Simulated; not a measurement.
Consider Cr(110) monolayer.

The cell holds 1 atom: 1 Cr. Cell: a = 2.494 Å, b = 2.494 Å, c = 18.000 Å, α = 90.0°, β = 90.0°, γ = 70.5°. Vacuum lies along c.

```xyz
1
Lattice="2.0365 -1.4400 0.0000 2.0365 1.4400 0.0000 0.0000 0.0000 18.0000" Properties=species:S:1:pos:R:3
Cr    0.0000    0.0000    9.0000
```

Computed with an electronic-structure code: plane-wave DFT, PBE, built-in PAW. Settings: metal Cr, face 110, setting 1 layer. The main runs have no spin polarisation; a magnetic state could lie lower and would change these results.

Running mean over 2.036 Å of the planar mean; the ramp of the sawtooth is left out.

Give the electron's electrostatic potential energy less the Fermi level against z at this level of theory.

In the vacuum the potential turns flat, and its height over the Fermi level, 5.06 eV, is the work function of the face beside that plateau.

Electron's electrostatic potential energy less the Fermi level against z:

| z (Å) | electron's electrostatic potential energy less the Fermi level (eV) |
| --- | --- |
| 2.88 | 5.06 |
| 3.17 | 5.06 |
| 3.60 | 5.06 |
| 3.89 | 5.06 |
| 4.18 | 5.06 |
| 4.46 | 5.06 |
| 4.90 | 5.05 |
| 5.18 | 5.05 |
| 5.47 | 5.03 |
| 5.90 | 4.98 |
| 6.19 | 4.91 |
| 6.48 | 4.75 |
| 6.91 | 4.20 |
| 7.20 | 3.34 |
| 7.49 | 1.60 |
| 7.78 | -0.967 |
| 8.21 | -5.30 |
| 8.50 | -7.70 |
| 8.78 | -9.09 |
| 9.22 | -9.09 |
| 9.50 | -7.70 |
| 9.79 | -5.30 |
| 10.22 | -0.967 |
| 10.51 | 1.60 |
| 10.80 | 3.34 |
| 11.09 | 4.20 |
| 11.52 | 4.75 |
| 11.81 | 4.91 |
| 12.10 | 4.98 |
| 12.53 | 5.03 |
| 12.82 | 5.05 |
| 13.10 | 5.05 |
| 13.54 | 5.06 |
| 13.82 | 5.06 |
| 14.11 | 5.06 |
| 14.40 | 5.06 |
| 14.83 | 5.06 |
| 15.12 | 5.06 |

Wall times in the study that this comes from, which may hold more runs than are used here (SCF, PBE, Cr, k-mesh 17×17×1, cutoff 420 eV), all on 2 threads of AMD EPYC 7R43 (Zen 3), shared host:

| atoms | runs | wall time |
| --- | --- | --- |
| 1 | 1 | 9.9 s |
| 2 | 1 | 30 s |
| 3 | 1 | 48 s |
| 4 | 1 | 73 s |
| 5 | 1 | 1.8 min |
| 6 | 1 | 2 min |
| 8 | 1 | 2.6 min |
| 10 | 1 | 3.7 min |
| 13 | 1 | 9.9 min |
| 7 | 3 | 3.1 to 6.7 min each |

[Logs are printed without paths, hosts, clocks, repeated set-up lines and the standing remarks that a program may print on its own settings, such as how far it seeks lower states.]

[Hosts, paths, dates, database ids (printed as entryN), source tags and the programs' standing remarks are cut or masked in the printed files.]

[Maps of the electrostatic potential energy from the program leave out the sawtooth potential of an applied field or a dipole correction, so their vacuum need not be flat; planar profiles and work functions include it.]
